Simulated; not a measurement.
# Decaying states in the gap of BaBeSb2Cl2O4

Aim: relax a made-up compound, BaBeSb2Cl2O4, and see how good a tunnel barrier it would be. It is built by putting Be for part of the Ba in the BaSbClO2 structure of space group Cmcm, with the volume rescaled by atomic radii. The parent structure comes from the Materials Project.

Program: an electronic-structure code. Level of theory: r2SCAN DFT, plane waves, PAW files, in the first sound run; inputs show where later runs differ. Results are calculated unless marked as measured.

The structure was built from a prototype and need not be the compound's stable phase.

**1. Set-up**

It takes space group Amm2 (No. 38, orthorhombic). The conventional cell has a = 5.221 Å, b = 5.550 Å, c = 12.231 Å, α = 90.00°, β = 90.00°, γ = 90.00°. Nearest to Ba lie 4 O at 2.57 Å and 4 Cl at 2.99 to 3.17 Å. Nearest to Be lie 4 O at 2.57 Å. Nearest to Sb lie 4 O at 1.96 Å. Nearest to Cl lie 2 Ba at 2.99 Å. Nearest to Cl lie 2 Be at 2.99 Å and 2 Ba at 3.17 Å. It derives from BaSbClO2. Be for part of the Ba in the BaSbClO2 structure of space group Cmcm. Farther neighbours and most contacts between anions are not listed.

As a file:

```cif
data_structure
_symmetry_space_group_name_H-M 'Amm2'
_symmetry_Int_Tables_number 38
_cell_length_a 5.2210
_cell_length_b 5.5504
_cell_length_c 12.2306
_cell_angle_alpha 90.000
_cell_angle_beta 90.000
_cell_angle_gamma 90.000
_cell_volume 354.43
loop_
_atom_site_label
_atom_site_type_symbol
_atom_site_symmetry_multiplicity
_atom_site_Wyckoff_symbol
_atom_site_fract_x
_atom_site_fract_y
_atom_site_fract_z
_atom_site_occupancy
Ba1 Ba 2 b 0.50000 0.50000 0.12782 1
Be1 Be 2 a 0.00000 0.00000 0.37218 1
Sb1 Sb 2 b 0.50000 0.50000 0.43146 1
Sb2 Sb 2 a 0.00000 0.00000 0.06854 1
Cl1 Cl 2 a 0.00000 0.50000 0.24698 1
Cl2 Cl 2 b 0.50000 0.00000 0.25302 1
O1 O 8 f 0.25000 0.78305 0.00000 1
```

**2. Cell and atoms at rest**

The substituted atoms don't fit the parent's cell, so cell and atoms relax together. A small smearing keeps the run stable in case the gap closes on the way.

Contents of input.yaml:

```yaml
crystal:
  lattice:
    - [2.7752107118, -6.1153200717, 0.0]
    - [2.7752107118, 6.1153200717, 0.0]
    - [0.0, 0.0, 5.2209894464]
  atoms:
    - { symbol: Ba, position: [0.372184, 0.627816, 0.25] }
    - { symbol: Be, position: [0.627816, 0.372184, 0.75] }
    - { symbol: Sb, position: [0.068539, 0.931461, 0.25] }
    - { symbol: Sb, position: [0.931461, 0.068539, 0.75] }
    - { symbol: Cl, position: [0.253023, 0.746977, 0.75] }
    - { symbol: Cl, position: [0.746977, 0.253023, 0.25] }
    - { symbol: O, position: [0.216949, 0.216949, 0.5] }
    - { symbol: O, position: [0.783051, 0.783051, 0.0] }
    - { symbol: O, position: [0.216949, 0.216949, 0.0] }
    - { symbol: O, position: [0.783051, 0.783051, 0.5] }
kpoints:
  mp_grid: { grid: [4, 4, 4] }
scf:
  occupations: { method: gaussian, width: 0.03 }
hamiltonian:
  xc: r2scan
output:
  forces: true
  stress: true
relax:
  f_tol: 0.02
  max_steps: 60
  cell: {}
```

The run is started by

```bash
> dft run input.yaml --threads 2 --pin off --max-ram 4096MiB --backend cpu --events-out ev --progress --plain --runs-dir out
```

Numbers of over 12 decimals in the logs are rounded to 6 here.

The log of the run:

```text
Engine: dft, aarch64-unknown-linux-gnu
Pseudopotentials: kind: paw
Pseudopotential: Ba, paw, valence charge 10, recommended cutoff 500 eV (meta_gga), Ba.paw
Pseudopotential: Be, paw, valence charge 2, recommended cutoff 500 eV (meta_gga), Be.paw
Pseudopotential: Sb, paw, valence charge 15, recommended cutoff 500 eV (meta_gga), Sb.paw
Pseudopotential: Cl, paw, valence charge 7, recommended cutoff 500 eV (meta_gga), Cl.paw
Pseudopotential: O, paw, valence charge 6, recommended cutoff 500 eV (meta_gga), O.paw
Functional definition: r2SCAN
  parameter k0 = 0.174
  parameter k1 = 0.065
  parameter a1 = 4.9479
  exchange = r2scan_x(k0 = k0, k1 = k1, a1 = a1)
  correlation = r2scan_c
Crystal: 10 atoms, lattice volume = 177.214 Å³
Basis set: ecut = 500 eV, 4507 PW (Γ), exchange–correlation on 200×200×160 points (64 copies of the dense FFT grid, shifted against one another)
Bands: 50, of which v1, the nominal top of the filled ones, is band 40 counted from 1 (39 counted from 0)
Symmetry: 4 space group operations
Space group: Amm2 (ITA 38), of the structure as read, at distance tolerance 5.6e-5 Å
k-points: 21 of 64 (time reversal used)
Non-local potential: Ba, projectors of the file, l = 0: 3, l = 1: 2, l = 2: 2, l = 3: 2
Non-local potential: Be, projectors of the file, l = 0: 2, l = 1: 2, l = 2: 1
Non-local potential: Sb, projectors of the file, l = 0: 2, l = 1: 2, l = 2: 2, l = 3: 2
Non-local potential: Cl, projectors of the file, l = 0: 2, l = 1: 2, l = 2: 2
Non-local potential: O, projectors of the file, l = 0: 2, l = 1: 2, l = 2: 1
PAW form: soft (Blöchl's): semilocal exchange-correlation on the pseudo side does not see the compensation charge
PAW frozen core: Ba, regenerated for the run's functional (the file was generated under x = pbe(κ = 0.804, μ = 0.219515), c = pbe(β = 0.066725))
PAW frozen core: Be, regenerated for the run's functional (the file was generated under x = pbe(κ = 0.804, μ = 0.219515), c = pbe(β = 0.066725))
PAW frozen core: Sb, regenerated for the run's functional (the file was generated under x = pbe(κ = 0.804, μ = 0.219515), c = pbe(β = 0.066725))
PAW frozen core: Cl, regenerated for the run's functional (the file was generated under x = pbe(κ = 0.804, μ = 0.219515), c = pbe(β = 0.066725))
PAW frozen core: O, regenerated for the run's functional (the file was generated under x = pbe(κ = 0.804, μ = 0.219515), c = pbe(β = 0.066725))
PAW one-centre angular grid: Ba, 302 points (default); XC on 160 Gauss nodes
PAW one-centre angular grid: Be, 302 points (default); XC on 255 of its mesh's 2635 points in the sphere
PAW one-centre angular grid: Sb, 590 points (default); XC on 160 Gauss nodes
PAW one-centre angular grid: Cl, 302 points (default); XC on 160 Gauss nodes
PAW one-centre angular grid: O, 302 points (default); XC on 160 Gauss nodes
Initial density: superposition of atomic densities (neutral atoms: chi_scale 0, normalization atom), corrected by the library's trained network
Initial wavefunctions: pseudopotential atomic-orbital guess
Functional: x = r2scan, c = r2scan; τ floored in thin density (d = 2e-4 eV/Å³)
SCF iter   1: F=—  HF=-23500.411636 eV  |F-HF|=—  |Δ(HF+E_count)|=         —  Δρ=1.12e-2  dr2=4.46e-1  dr2_τ=3.87e-1  ethr=1.77e-3  ⟨swp⟩=7.1  Hψ=4963  notcnv=0  defer=9
preconditioner: auto → Resta (q_TF=auto, 2.390 Å⁻¹)  ε∞=3.8  [insulator: Δε(μ)=0.703 eV  Ē_g=12.371 eV  σ=0.030 eV  W_gap=1.00  n_scr=40 (ndim 8)  ℏωp=20.8 eV  f_vac=0.008  D(μ)=0.00/eV (n_scr^D=0)  ε∞_Penn≈3.8]
SCF iter   2: F=—  HF=-23500.631773 eV  |F-HF|=—  |Δ(HF+E_count)|=   2.20e-1  Δρ=6.41e-3  dr2=1.08e-1  dr2_τ=3.26e-3  ethr=5.58e-4  ⟨swp⟩=3.2  Hψ=1917  notcnv=0  defer=111
SCF iter   3: F=—  HF=-23500.627562 eV  |F-HF|=—  |Δ(HF+E_count)|=   4.21e-3  Δρ=2.39e-3  dr2=1.68e-2  dr2_τ=1.54e-3  ethr=1.35e-4  ⟨swp⟩=3.5  Hψ=1644  notcnv=0  defer=69
automatic band count: iteration 3 solves 48 bands in place of 50: the levels show a gap, and the empty bands left out lie too high to hold charge; the band table lists the bands solved (type scf.n_extra_bands for more)
SCF iter   4: F=—  HF=-23500.625989 eV  |F-HF|=—  |Δ(HF+E_count)|=   1.57e-3  Δρ=7.03e-4  dr2=9.55e-4  dr2_τ=6.21e-5  ethr=2.10e-5  ⟨swp⟩=2.6  Hψ=1457  notcnv=0  defer=69
SCF iter   5: F=—  HF=-23500.626178 eV  |F-HF|=—  |Δ(HF+E_count)|=   1.89e-4  Δρ=2.73e-4  dr2=9.78e-5  dr2_τ=1.29e-5  ethr=1.19e-6  ⟨swp⟩=2.0  Hψ=1538  notcnv=0  defer=69
SCF iter   6: F=—  HF=-23500.626101 eV  |F-HF|=—  |Δ(HF+E_count)|=   7.69e-5  Δρ=5.68e-5  dr2=7.38e-6  dr2_τ=8.02e-7  ethr=1.22e-7  ⟨swp⟩=2.0  Hψ=1538  notcnv=0  defer=69
SCF iter   7: F=—  HF=-23500.626104 eV  |F-HF|=—  |Δ(HF+E_count)|=   3.13e-6  Δρ=1.61e-5  dr2=5.41e-7  dr2_τ=3.24e-8  ethr=9.23e-9  ⟨swp⟩=2.0  Hψ=1468  notcnv=0  defer=69
SCF iter   8: F=-23500.626104 eV  HF=-23500.626104 eV  |F-HF|=9.17e-9  |Δ(HF+E_count)|=   3.77e-7  Δρ=3.67e-6  dr2=3.75e-8  dr2_τ=1.94e-9  ethr=1.25e-10  ⟨swp⟩=5.0  Hψ=3895  notcnv=0
SCF 1 converged in 8 iterations: F = -23500.626104 eV  dr2 = 3.75e-8
  greatest PAW one-centre occupation: 0.996 electrons in one spin orbital (limit 2), on the Sb atom at site 2 (counted from 0), in its partial waves of l = 2
relax step   1: F+E_penalty+E_count = -23500.62610438 eV  Δ(F+E_penalty+E_count) = +0.000e0 eV  max|allowed force component| = 4.795e0 eV/Å  Δτ_max = 0.0000 Å  P = +9.939 GPa  Ω = 177.214 Å³  (8 SCF iters, dr2 threshold 1.00e-7 eV, accepted)
Crystal: 10 atoms, lattice volume = 180.114 Å³
Basis set: ecut = 500 eV, 4555 PW (Γ), exchange–correlation on 200×200×160 points (64 copies of the dense FFT grid, shifted against one another)
Initial density: handed on by an earlier stage of this run
Initial wavefunctions: those handed on with the density
iter 1 solved again at ethr=5.77e-4 eV; its pass at ethr=3.10e-3 eV (dr2=4.62e-1 eV) is discarded
SCF iter   1: F=—  HF=-23502.023907 eV  |F-HF|=—  |Δ(HF+E_count)|=         —  Δρ=1.68e-2  dr2=4.72e-1  dr2_τ=3.22e0  ethr=5.77e-4  ⟨swp⟩=1.4  Hψ=4989  notcnv=0
automatic band count: iteration 1 solves 46 bands in place of 50: the levels show a gap, and the empty bands left out lie too high to hold charge; the band table lists the bands solved (type scf.n_extra_bands for more)
preconditioner: auto → Resta (q_TF=auto, 2.383 Å⁻¹)  ε∞=4.2  [insulator: Δε(μ)=1.008 eV  Ē_g=11.715 eV  σ=0.030 eV  W_gap=1.00  n_scr=42 (ndim 8)  ℏωp=21.1 eV  f_vac=0.008  D(μ)=0.00/eV (n_scr^D=0)  ε∞_Penn≈4.2]
SCF iter   2: F=—  HF=-23502.403576 eV  |F-HF|=—  |Δ(HF+E_count)|=   3.80e-1  Δρ=6.99e-3  dr2=5.91e-2  dr2_τ=5.82e-3  ethr=5.77e-4  ⟨swp⟩=4.5  Hψ=2055  notcnv=0  defer=3
[...]
relax step   7: F+E_penalty+E_count = -23505.68265578 eV  Δ(F+E_penalty+E_count) = -1.548e-1 eV  max|allowed force component| = 6.337e-1 eV/Å  Δτ_max = 0.0579 Å  P = -0.416 GPa  Ω = 179.757 Å³  energy of the carried Pulay correction = -6.772e-4 eV  (7 SCF iters, dr2 threshold 1.00e-6 eV, accepted)
relax step   8: F+E_penalty+E_count = -23505.76708639 eV  Δ(F+E_penalty+E_count) = -8.443e-2 eV  max|allowed force component| = 4.011e-1 eV/Å  Δτ_max = 0.1014 Å  P = +0.359 GPa  Ω = 179.787 Å³  energy of the carried Pulay correction = -6.852e-4 eV  (7 SCF iters, dr2 threshold 1.00e-6 eV, accepted)
relax step   9: F+E_penalty+E_count = -23505.78880349 eV  Δ(F+E_penalty+E_count) = -2.172e-2 eV  max|allowed force component| = 3.028e-1 eV/Å  Δτ_max = 0.0512 Å  P = -0.108 GPa  Ω = 181.897 Å³  energy of the carried Pulay correction = -1.240e-3 eV  (6 SCF iters, dr2 threshold 1.00e-6 eV, accepted)
relax step  10: F+E_penalty+E_count = -23505.79439944 eV  Δ(F+E_penalty+E_count) = -5.596e-3 eV  max|allowed force component| = 6.227e-1 eV/Å  Δτ_max = 0.1179 Å  P = +1.093 GPa  Ω = 182.722 Å³  energy of the carried Pulay correction = -1.455e-3 eV  (6 SCF iters, dr2 threshold 1.00e-6 eV, accepted)
relax step  11: F+E_penalty+E_count = -23505.81515097 eV  Δ(F+E_penalty+E_count) = -2.075e-2 eV  max|allowed force component| = 1.016e-1 eV/Å  Δτ_max = 0.0359 Å  P = -0.166 GPa  Ω = 184.691 Å³  energy of the carried Pulay correction = -1.964e-3 eV  (6 SCF iters, dr2 threshold 1.00e-6 eV, accepted)
relax step  12: F+E_penalty+E_count = -23505.81748407 eV  Δ(F+E_penalty+E_count) = -2.333e-3 eV  max|allowed force component| = 3.957e-2 eV/Å  Δτ_max = 0.0148 Å  P = +0.007 GPa  Ω = 184.038 Å³  energy of the carried Pulay correction = -1.796e-3 eV  (5 SCF iters, dr2 threshold 6.45e-7 eV, accepted)
relax step  13: F+E_penalty+E_count = -23505.81769931 eV  Δ(F+E_penalty+E_count) = -2.152e-4 eV  max|allowed force component| = 3.908e-3 eV/Å  Δτ_max = 0.0071 Å  P = -0.005 GPa  Ω = 183.980 Å³  energy of the carried Pulay correction = -1.781e-3 eV  (5 SCF iters, dr2 threshold 9.78e-8 eV, accepted)
relax step  14: F+E_penalty+E_count = -23505.82066234 eV  Δ(F+E_penalty+E_count) = -2.963e-3 eV  max|allowed force component| = 3.993e-3 eV/Å  Δτ_max = 0.0000 Å  P = +0.014 GPa  Ω = 183.980 Å³  stress off target by 5.53e-2 GPa  SCF on the basis re-selected at this cell (its energy is not comparable with the rows above)  (6 SCF iters)
relax step  15: F+E_penalty+E_count = -23505.82068160 eV  Δ(F+E_penalty+E_count) = -1.926e-5 eV  max|allowed force component| = 5.336e-3 eV/Å  Δτ_max = 0.0036 Å  P = +0.000 GPa  Ω = 184.139 Å³  energy of the carried Pulay correction = -3.235e-5 eV  (6 SCF iters, dr2 threshold 7.64e-9 eV, accepted)
iter 1 solved again at ethr=9.35e-7 eV; its pass at ethr=3.10e-3 eV (dr2=7.48e-4 eV) is discarded
SCF iter   1: F=—  HF=-23505.820798 eV  |F-HF|=—  |Δ(HF+E_count)|=         —  Δρ=2.85e-5  dr2=4.42e-8  dr2_τ=9.80e-9  ethr=9.35e-7  ⟨swp⟩=3.0  Hψ=7645  notcnv=0
eigensolver tolerance schedule: the retry pair's looser diagonalisation over-reported the residual by 16924.53 of it (diagonalisation noise at an unbounded share of the residual, at the tolerance the schedule requests for it); recorded, not acted on — ethr = c·dr2/N_el stays at c = 1.0e-1
preconditioner: auto → Resta (q_TF=auto, 2.374 Å⁻¹)  ε∞=3.6  [insulator: Δε(μ)=3.209 eV  Ē_g=12.848 eV  σ=0.030 eV  W_gap=1.00  n_scr=38 (ndim 8)  ℏωp=20.8 eV  f_vac=0.049  D(μ)=0.00/eV (n_scr^D=0)  ε∞_Penn≈3.6]
SCF iter   2: F=—  HF=-23505.820732 eV  |F-HF|=—  |Δ(HF+E_count)|=   6.68e-5  Δρ=1.44e-5  dr2=1.32e-8  dr2_τ=1.62e-7  ethr=5.52e-11  ⟨swp⟩=3.5  Hψ=2694  notcnv=0
SCF iter   3: F=—  HF=-23505.820733 eV  |F-HF|=—  |Δ(HF+E_count)|=   8.43e-7  Δρ=6.75e-6  dr2=2.13e-9  dr2_τ=3.59e-8  ethr=1.65e-11  ⟨swp⟩=2.0  Hψ=1659  notcnv=0
SCF iter   4: F=—  HF=-23505.820733 eV  |F-HF|=—  |Δ(HF+E_count)|=   2.46e-7  Δρ=3.30e-7  dr2=1.70e-10  dr2_τ=4.51e-11  ethr=2.66e-12  ⟨swp⟩=2.0  Hψ=1680  notcnv=0
SCF iter   5: F=-23505.820733 eV  HF=-23505.820733 eV  |F-HF|=1.82e-11  |Δ(HF+E_count)|=  2.00e-10  Δρ=9.00e-8  dr2=2.70e-11  dr2_τ=7.83e-13  ethr=1.00e-12  ⟨swp⟩=4.0  Hψ=3567  notcnv=0
SCF 16 converged in 5 iterations: F = -23505.820733 eV  dr2 = 2.70e-11
relax step  16: F+E_penalty+E_count = -23505.82073281 eV  Δ(F+E_penalty+E_count) = -5.121e-5 eV  max|allowed force component| = 5.344e-3 eV/Å  Δτ_max = 0.0000 Å  P = -0.000 GPa  Ω = 184.139 Å³  stress off target by 1.46e-2 GPa  SCF on the basis re-selected at this cell (its energy is not comparable with the rows above)  (5 SCF iters)
basis re-selected at this cell: Δ(F+E_penalty+E_count) = -5.121e-5 eV, ΔP = -0.000 GPa vs the last step (what re-selecting the basis moved, of the pressure what is left beyond the Pulay correction that the steps carried, after the strain that the cell walked since its last selection, with what the two solves' SCF thresholds leave and, on support functions, any second-order correction that the steps lacked; it is no m [...]
SCF converged after 5 iterations
Free energy (F): -23505.820733 eV
Harris-Foulkes:  -23505.820733 eV  (|F-HF|=1.82e-11)
Internal energy: -23505.820733 eV  (E = F + TS)
E sigma→0 (E₀):  -23505.820733 eV
Fermi energy:    7.695074 eV
--- Per-component energies (eV) ---
  E_band       = -560.177041
  E_kinetic    = 1632.075869
  E_local      = -6992.456694  (includes V_loc(G=0)·N_el)
  E_nonlocal   = 1033.916738
  E_hartree    = 2981.127159
  E_xc         = -934.452818
  E_vxc        = -1069.959038  (∫ρ·V_xc dr)
  E_paw        = -16490.112385  (= ΣΔE_a)
  E_vpaw       = -1189.266756  (= ΣTr[D̂ρ^β])
  E_aug_tail   = 0.004126  (compensation charges beyond the density's cutoff)
  E_vtau       = 63.254118  (kinetic-family band-sum trace: ∫τ·v_τ [+ j·A + Jᵃ·Aᵃ] dr)
  E_ewald      = -4736.592613
  E_core_change = 0.669886  (= ΣΔE_core)
  E_smearing   = -0.000000  (= −TS)
  E_closure    = -0.000000  (closes the sum)
  Σ components = -23505.820733   (vs F -23505.820733, Δ=0.00e0)
--- Forces (eV/Å), atoms counted from 1 ---
  atom   1  Ba     0.00000000     0.00237427    -0.00000000
  atom   2  Be     0.00000000     0.00033728     0.00000000
  atom   3  Sb     0.00000000    -0.00534740     0.00000000
  atom   4  Sb    -0.00000000    -0.00194144     0.00000000
  atom   5  Cl     0.00000000    -0.00041232    -0.00000000
  atom   6  Cl    -0.00000000    -0.00133191     0.00000000
  atom   7  O     -0.00268616     0.00157191     0.00090968
  atom   8  O      0.00268616     0.00157191    -0.00090968
  atom   9  O     -0.00268616     0.00157191    -0.00090968
  atom  10  O      0.00268616     0.00157191     0.00090968
  max |Σ_I F_I| component: 3.39e-5 eV/Å
--- Stress (GPa, compression-positive) ---
       -0.014629       0.000000      -0.000000
        0.000000       0.010328       0.000000
       -0.000000       0.000000       0.003314
  P = ⅓ Tr σ = -0.0003 GPa (-0.003 kbar)
--- Relaxed structure (14 steps of the walk, 14 accepted, 2 SCFs on fresh bases) ---
  F+E_penalty+E_count = -23505.82073281 eV   max|allowed force component| = 5.344e-3 eV/Å   (the final SCF, on the basis selected at the relaxed cell)
  cell:  # Å, volume = 184.1388 Å³
    - [2.586967, -6.739737, 8.691375181195986e-18]
    - [2.586967, 6.739737, 8.691375181195968e-18]
    - [1.6351038824830422e-17, 0, 5.280577]
  atoms:
    - { symbol: Ba, position: [0.365907, 0.634093, 0.250000] }
    - { symbol: Be, position: [0.535370, 0.464630, 0.750000] }
    - { symbol: Sb, position: [0.089257, 0.910743, 0.250000] }
    - { symbol: Sb, position: [0.939195, 0.060805, 0.750000] }
    - { symbol: Cl, position: [0.259087, 0.740913, 0.750000] }
    - { symbol: Cl, position: [0.748130, 0.251870, 0.250000] }
    - { symbol: O, position: [0.267991, 0.236464, 0.518448] }
    - { symbol: O, position: [0.763536, 0.732009, -0.018448] }
    - { symbol: O, position: [0.267991, 0.236464, -0.018448] }
    - { symbol: O, position: [0.763536, 0.732009, 0.518448] }
```

Run time: 3.9 min. Hardware: 2 threads of Arm Neoverse V2, shared host; peak memory 0.98 GiB.

Step by step:

```csv
step,energy less that of the first step (eV),largest force component (eV/Å),pressure (GPa),volume (Å³)
1,0.0000,4.7948,9.94,177.21
2,-1.7866,2.7315,0.67,180.11
3,-2.6843,3.0625,-0.70,179.55
4,-3.5415,2.8113,-1.34,178.62
5,-4.3395,2.0706,-1.02,176.72
6,-4.9018,0.7941,-0.02,175.05
7,-5.0566,0.6337,-0.42,179.76
8,-5.1410,0.4011,0.36,179.79
9,-5.1627,0.3028,-0.11,181.90
10,-5.1683,0.6227,1.09,182.72
11,-5.1890,0.1016,-0.17,184.69
12,-5.1914,0.0396,0.01,184.04
13,-5.1916,0.0039,-0.01,183.98
14*,-5.1946,0.0040,0.01,183.98
15,-5.1946,0.0053,0.00,184.14
16*,-5.1946,0.0053,0.00,184.14
```

Relaxation steps marked * repeat the geometry before them on a plane-wave basis chosen anew for their cell, so energy and pressure can jump there.

Forces are held to the 4 operations that the run works with; a distortion that breaks them can't arise in this run.

```csv
"conventional cell, symmetrised",before,after,change
a (Å),5.221,5.281,+1.1 %
b (Å),5.550,5.174,-6.8 %
c (Å),12.231,13.479,+10.2 %
volume (Å³/atom),17.72,18.41,+3.9 %
```

The atoms that moved most (Å, as changes of fractional coordinates times the final cell):

```csv
atom,dx,dy,dz,length
Be2,0.000,1.246,0.000,1.246
O7,0.183,-0.212,0.097,0.297
O9,0.183,-0.212,-0.097,0.297
O10,-0.183,-0.212,0.097,0.297
O8,-0.183,-0.212,-0.097,0.297
Sb3,0.000,-0.279,0.000,0.279
Sb4,0.000,-0.104,0.000,0.104
Ba1,0.000,0.085,0.000,0.085
```

The relaxed structure:

```cif
data_structure
_symmetry_space_group_name_H-M 'P 1'
_symmetry_Int_Tables_number 1
_cell_length_a 7.2192
_cell_length_b 7.2192
_cell_length_c 5.2806
_cell_angle_alpha 90.000
_cell_angle_beta 90.000
_cell_angle_gamma 138.003
_cell_volume 184.14
loop_
_atom_site_label
_atom_site_type_symbol
_atom_site_fract_x
_atom_site_fract_y
_atom_site_fract_z
_atom_site_occupancy
Ba1 Ba 0.36591 0.63409 0.25000 1
Be2 Be 0.53537 0.46463 0.75000 1
Sb3 Sb 0.08926 0.91074 0.25000 1
Sb4 Sb 0.93920 0.06080 0.75000 1
Cl5 Cl 0.25909 0.74091 0.75000 1
Cl6 Cl 0.74813 0.25187 0.25000 1
O7 O 0.26799 0.23646 0.51845 1
O8 O 0.76354 0.73201 0.98155 1
O9 O 0.26799 0.23646 0.98155 1
O10 O 0.76354 0.73201 0.51845 1
```

Numbers from this step:

| Property | Result |
| --- | --- |
| free energy | -23505.8207 eV |
| Fermi energy | 7.695 eV |
| pressure | -3.29e-4 GPa |

The largest force component on a free atom ends at 0.0053 eV/Å.

(Continued in part 2 of 3.)

[Logs are printed without paths, hosts, clocks, repeated set-up lines and the standing remarks that a program may print on its own settings, such as how far it seeks lower states.]

[Hosts, paths, dates, database ids (printed as entryN), source tags and the programs' standing remarks are cut or masked in the printed files.]
